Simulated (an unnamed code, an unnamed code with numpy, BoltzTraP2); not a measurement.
# Carriers in LiCuI2 (invented, CuAu-ordered zincblende type), part 2 of 3

Wanted: the gap, valleys, effective masses and constant-relaxation-time transport of LiCuI2 (invented, CuAu-ordered zincblende type).

unnamed code; DFT PBEsol, scalar-relativistic, plane waves, PAW.

So far, gap on the ground-state mesh (eV): step 2 (a first look on a coarse mesh) 1.71; step 3 (rough relaxation) 2.07; step 4 (relaxation) 2.08; step 5 (tight relaxation) 2.08; step 7 (curvature at the band edges) 2.08.

## (8) Boltzmann transport at constant relaxation time

Boltzmann transport with one relaxation time: doping only moves the chemical potential, and τ drops out of the Seebeck and Hall coefficients.

This step: DFT PBEsol, scalar-relativistic, plane waves, PAW (unnamed code with numpy post-processing).

Numbers from this step:

```yaml
hole_density_of_states_mass_at_300_k: 2.52 m_e, all valleys
electron_density_of_states_mass_at_300_k: 0.236 m_e, all valleys; rough where light
gap_used: 2.082 eV
```

Rigid bands, constant relaxation time; rows that the mesh does not resolve are left out; y agrees with x. Transport, by row, the first 40 of 48 rows:

```
T (K)  doping (cm^-3, + holes)  mu - E_VBM (eV)  S x (uV/K)  S z (uV/K)  sigma/tau x (1/(Ω m s))  sigma/tau z (1/(Ω m s))  kappa_e/tau x (W/(m K s))  kappa_e/tau z (W/(m K s))  S² sigma/tau x (W/(m K² s))  S² sigma/tau z (W/(m K² s))  R_H, B along z (cm³/C)  Lorenz number (1e-8 V²/K²)  conductivity mass (m_e)  minority/majority carriers  mean S with tau ~ 1/DOS (uV/K)
  300                 -1.00e21            2.848       -25.5         -22                  6.28e19                  5.49e19                    4.63e14                    3.99e14                      4.07e10                      2.65e10                -0.00415                        2.45                    0.468                    1.40e-49                            -0.9
  300                 -3.00e20            2.595         -31         -31                  2.24e19                  2.07e19                    1.72e14                    1.58e14                      2.15e10                      1.99e10                 -0.0181                        2.56                    0.388                    8.70e-45                            18.7
  300                 -1.00e20             2.37       -36.5       -37.2                  9.26e18                  8.48e18                    6.61e13                    6.04e13                      1.23e10                      1.17e10                 -0.0608                        2.38                    0.313                    1.60e-40                           -13.9
  300                 -3.00e19            2.218       -74.2       -74.4                  3.21e18                  2.90e18                    2.14e13                    1.94e13                      1.77e10                      1.61e10                  -0.206                        2.23                    0.272                    1.90e-37                           -44.5
  300                 -1.00e19            2.142      -133.1      -133.3                  1.14e18                  1.02e18                    7.00e12                    6.32e12                      2.01e10                      1.82e10                  -0.624                        2.06                    0.257                    1.00e-35                           -92.8
  300                 -3.00e18            2.091      -219.6      -219.8                  3.51e17                  3.16e17                    2.02e12                    1.82e12                      1.69e10                      1.53e10                   -2.08                        1.92                    0.249                    2.50e-34                          -173.4
  300                 -1.00e18            2.057      -308.7      -308.9                  1.18e17                  1.06e17                    6.61e11                    5.96e11                      1.12e10                      1.01e10                   -6.24                        1.87                    0.247                    2.80e-33                            -260
  300                 -1.00e17            1.995      -504.6      -504.8                  1.18e16                  1.07e16                    6.55e10                    5.90e10                       3.02e9                       2.72e9                   -62.4                        1.84                    0.246                    3.10e-31                          -454.4
  300                  1.00e17           0.1787       823.1       828.9                  2.56e15                  1.48e15                    1.56e10                     8.86e9                       1.73e9                       1.02e9                      36                        2.02                     1.28                    3.10e-31                           746.7
  300                  1.00e18           0.1191       624.7       630.6                  2.55e16                  1.48e16                    1.56e11                    8.85e10                       9.97e9                       5.90e9                     3.6                        2.02                     1.28                    3.10e-33                           548.4
  300                  3.00e18           0.0906       530.3       536.2                  7.66e16                  4.45e16                    4.68e11                    2.65e11                      2.15e10                      1.28e10                     1.2                        2.02                     1.28                    3.40e-34                           454.1
  300                  1.00e19           0.0589       427.4       433.4                  2.55e17                  1.48e17                    1.56e12                    8.82e11                      4.66e10                      2.78e10                   0.358                        2.03                     1.29                    3.00e-35                           351.6
  300                  3.00e19            0.029       335.2       341.4                  7.60e17                  4.43e17                    4.67e12                    2.62e12                      8.54e10                      5.16e10                   0.118                        2.03                     1.29                    3.20e-36                           260.4
  300                  1.00e20          -0.0071       239.3       245.4                  2.49e18                  1.47e18                    1.55e13                    8.52e12                      1.43e11                      8.83e10                  0.0346                        2.05                     1.31                    2.40e-37                           168.3
  300                  3.00e20           -0.048       162.8       164.7                  7.16e18                  4.35e18                    4.57e13                    2.44e13                      1.90e11                      1.18e11                  0.0115                        2.07                     1.36                    1.60e-38                           101.1
  300                  1.00e21          -0.1135        96.5        84.3                  2.20e19                  1.34e19                    1.47e14                    7.49e13                      2.05e11                      9.50e10                 0.00373                        2.14                     1.47                    3.90e-40                            48.7
  600                 -1.00e21            2.835       -53.5       -46.9                  6.21e19                  5.38e19                    9.54e14                    8.02e14                      1.78e11                      1.18e11                -0.00413                        2.54                    0.475                    5.60e-25                             2.9
  600                 -3.00e20            2.576       -61.1       -59.9                  2.23e19                  2.05e19                    3.59e14                    3.23e14                      8.34e10                      7.35e10                  -0.018                        2.66                    0.389                    2.80e-22                            13.1
  600                 -1.00e20            2.358         -74       -74.7                  9.04e18                  8.27e18                    1.27e14                    1.16e14                      4.95e10                      4.61e10                 -0.0606                        2.34                    0.321                    5.70e-20                           -30.5
  600                 -3.00e19            2.199      -134.1        -135                  3.07e18                  2.79e18                    3.79e13                    3.46e13                      5.53e10                      5.08e10                  -0.207                        2.06                    0.284                    4.10e-18                           -88.6
  600                 -1.00e19            2.108      -211.7      -212.3                  1.07e18                  9.70e17                    1.24e13                    1.13e13                      4.81e10                      4.38e10                  -0.623                        1.93                    0.271                    7.20e-17                          -161.1
  600                 -3.00e18            2.032      -308.4      -309.1                  3.28e17                  2.96e17                    3.67e12                    3.34e12                      3.12e10                      2.83e10                   -2.08                        1.87                    0.266                    1.00e-15                          -255.3
  600                 -1.00e18            1.972        -401      -401.6                  1.10e17                  9.93e16                    1.22e12                    1.11e12                      1.77e10                      1.60e10                   -6.24                        1.85                    0.265                    1.00e-14                          -347.1
  600                 -1.00e17            1.851      -598.5      -599.1                  1.10e16                  9.96e15                    1.21e11                    1.10e11                       3.95e9                       3.57e9                   -62.5                        1.84                    0.264                    1.00e-12                          -544.1
  600                  1.00e17           0.4242       936.5       916.3                  2.22e15                  1.24e15                    2.57e10                     9.71e9                       1.95e9                       1.04e9                      36                        1.79                     1.49                    1.00e-12                           854.8
  600                  1.00e18           0.3051       738.1       717.9                  2.22e16                  1.24e16                    2.57e11                    9.70e10                      1.21e10                       6.40e9                     3.6                        1.79                     1.49                    1.00e-14                           656.4
  600                  3.00e18           0.2482       643.5       623.3                  6.66e16                  3.72e16                    7.72e11                    2.91e11                      2.76e10                      1.45e10                     1.2                        1.79                     1.49                    1.20e-15                           561.8
  600                  1.00e19           0.1857         540       519.6                  2.22e17                  1.24e17                    2.57e12                    9.69e11                      6.47e10                      3.35e10                    0.36                        1.79                     1.49                    1.00e-16                           458.4
  600                  3.00e19           0.1281       446.1       425.3                  6.64e17                  3.71e17                    7.70e12                    2.90e12                      1.32e11                      6.71e10                    0.12                         1.8                     1.49                    1.10e-17                           364.8
  600                  1.00e20           0.0632       344.7       322.7                  2.20e18                  1.22e18                    2.55e13                    9.54e12                      2.61e11                      1.28e11                   0.036                         1.8                     1.51                    9.70e-19                           264.6
  600                  3.00e20         -8.00e-4       256.1       230.9                  6.46e18                  3.56e18                    7.56e13                    2.78e13                      4.24e11                      1.90e11                   0.012                        1.81                     1.54                    9.30e-20                           178.9
  600                  1.00e21          -0.0854       168.9         134                  2.04e19                  1.06e19                    2.42e14                    8.50e13                      5.82e11                      1.90e11                 0.00362                        1.85                     1.64                    5.50e-21                            97.6
  900                 -1.00e21            2.812         -82       -72.2                  6.10e19                  5.22e19                    1.45e15                    1.18e15                      4.10e11                      2.72e11                -0.00413                         2.6                    0.486                    1.40e-16                               7
  900                 -3.00e20             2.55       -93.5       -89.8                  2.20e19                  2.00e19                    5.55e14                    4.82e14                      1.92e11                      1.62e11                 -0.0179                        2.76                    0.396                    1.40e-14                             2.5
  900                 -1.00e20            2.336      -115.8      -115.7                  8.70e18                  7.95e18                    1.95e14                    1.74e14                      1.17e11                      1.06e11                   -0.06                        2.48                    0.333                    6.70e-13                             -49
  900                 -3.00e19            2.166      -184.5      -185.2                  2.90e18                  2.64e18                    5.65e13                    5.09e13                      9.89e10                      9.05e10                  -0.206                        2.15                      0.3                    2.00e-11                          -124.1
  900                 -1.00e19            2.054      -267.5      -268.2                  1.01e18                  9.12e17                    1.84e13                    1.67e13                      7.20e10                      6.56e10                  -0.622                        2.03                    0.289                    2.50e-10                          -206.6
  900                 -3.00e18            1.951      -366.9      -367.6                  3.06e17                  2.77e17                    5.48e12                    4.96e12                      4.12e10                      3.75e10                   -2.08                        1.99                    0.285                     3.20e-9                          -305.4
  900                 -1.00e18            1.863      -460.3        -461                  1.02e17                  9.28e16                    1.82e12                    1.65e12                      2.17e10                      1.97e10                   -6.24                        1.97                    0.284                     3.00e-8                          -398.6
  900                 -1.00e17            1.683      -658.1      -658.8                  1.03e16                  9.30e15                    1.82e11                    1.65e11                       4.44e9                       4.04e9                   -62.4                        1.97                    0.283                     3.00e-6                          -596.4
```

Mean of the diagonal. The Seebeck coefficient by p-type doping:

```
p-type doping (cm^-3)  300 K (μV/K)  600 K (μV/K)  900 K (μV/K)
               1.0e17           825           930           985
               1.0e18           627           731           786
               3.0e18           532           637           692
               1.0e19           429           533           588
               3.0e19           337           439           494
               1.0e20           241           337           391
               3.0e20           163           248           298
               1.0e21          92.4           157           201
```

The density of states has structure finer than the step of the table below, so its rows give means over 0.2 eV, whole bins alone (the curve runs from -1.5 to 3.58 eV). Peaks (eV: height): -1.42: 34.0, -1.20: 13.1.

Density of states against energy, zero at the valence-band maximum; means over each step:

energy (eV), density of states (states/eV/cell) and a bar:
```
     -1.4       11.6 ##############################
     -1.2        8.5 ######################
     -1.0        8.6 ######################
     -0.8        6.6 #################
     -0.6        5.6 ###############
     -0.4        5.5 ##############
     -0.2        3.1 ########
      0.0        0.4 #
      0.2        0.0 
      0.4        0.0 
      0.6        0.0 
      0.8        0.0 
      1.0        0.0 
      1.2        0.0 
      1.4        0.0 
      1.6        0.0 
      1.8        0.0 
      2.0        0.0 
      2.2        0.0 
      2.4        0.1 
      2.6        0.2 
      2.8        0.4 #
      3.0        1.0 ###
      3.2        1.7 ####
      3.4        2.1 #####
```

Settings: bands on 14×14×10 points, 1388 star functions (5 a point), sums on 81×81×55; no shift of the gap.

The thermal density-of-states mass of electrons, 0.24 mₑ, agrees with 0.23 mₑ from the curvature and the valley count.

Wall times in the study that this comes from, which may hold more runs than are used here (unnamed code, PBEsol, LiCuI2, 4 atoms, cutoff 420 eV), all on 2 threads of Intel Xeon Platinum 8559C (Emerald Rapids), shared host:

| run | k-mesh | dense mesh | runs | wall time |
| --- | --- | --- | --- | --- |
| SCF | 4×4×4 | – | 1 | 1.9 s |
| cell relaxation | 4×4×4 | – | 1 | 9.2 s |
| cell relaxation | 6×6×6 | – | 2 | 20 to 22 s each |
| SCF, dense-mesh levels and bands, from a saved state | 6×6×6 | 14×14×10 | 1 | 21 s |
| SCF and states at listed k-points, from a saved state | 6×6×6 | – | 1 | 19 s |

[end of part 2 of 3]

[Launcher and loader lines and one remark on files are left out of these logs.]

[Logs are printed without paths, hosts, clocks, repeated set-up lines and the standing remarks that a program may print on its own settings, such as how far it seeks lower states.]

[Hosts, paths, dates, database ids (printed as entryN), source tags and the programs' standing remarks are cut or masked in the printed files.]
